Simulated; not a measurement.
Computed results, one entry a study.

## Quasiparticle gap of Te3As2 (quintuple layer)

The cell holds 5 atoms: 3 Te and 2 As. Its edges and angles: a = 4.068 Å, b = 4.068 Å, c = 37.100 Å, α = 90.0°, β = 90.0°, γ = 120.0°. Vacuum lies along c.

- method: G0W0 on HSE06, plane waves, PAW; PAW set soft_1 (and 1 further level or step)
- program: unnamed code
- settings of one run: cutoff 420 eV, 6×6×1 k-mesh, PAW set soft 1, empty bands 294, screening cutoff 39 eV, screening contour deformation, QP bands (v2, c2)
- cost: 2 runs, 16 min in all on 4 threads of Arm Neoverse V2, shared host (the runs of this entry)
- notes: In doubt: masses and optical values from hybrid runs of this build are listed as unsure (in some of the runs), which bears on the screening that GW takes from such a start. Values taken over the cell’s volume include its vacuum. The structure was relaxed with PBE. Limits: coarse mesh for a sheet; no spin-orbit coupling. Bands and cutoff are finite, so the gap is not at the basis limit. The miss can reach some tenths of an eV and take either sign; the mesh is an error of its own. Mesh or cutoff lie under what a gap needs, so these runs test behaviour and cost; their gaps are not to be quoted. The mesh in the plane is coarse for a sheet; gap and any exciton binding can still move on denser ones.
- HSE06 gap: 1.00 eV, indirect
- G0W0 gap on the mesh: 1.26 eV, from k = (0.000, 0.167, 0.000) to k = (0.000, -0.500, 0.000)
- GW settings: 6×6×1 mesh, 294 empty bands, screening to 39 eV, PAW set soft_1 files
- known limits: not at the basis limit; coarse mesh for a sheet; no spin-orbit coupling

The correction moves the gap on the mesh from 1.27 eV to 1.26 eV (−0.01 eV). The two states that bound the G0W0 gap shift by +0.38 and +0.30 eV on the run's own scale; in a sheet such absolute shifts are far from their band limit. G0W0 reorders the edges: its gap runs from (0.000, 0.167, 0.000) to (0.000, -0.500, 0.000), states that lie 1.34 eV apart in HSE06. Like for like they move by −0.08 eV; the correction varies over the zone, so a rigid shift is only rough here.

[Runs of the session that timed out or met a known fault of the program may be left out.]

[Cells called generated may have been cut or substituted from an entry of the Crystallography Open Database or the Materials Project.]

[Hosts, paths, dates, database ids (printed as entryN), source tags and the programs' standing remarks are cut or masked in the printed files.]
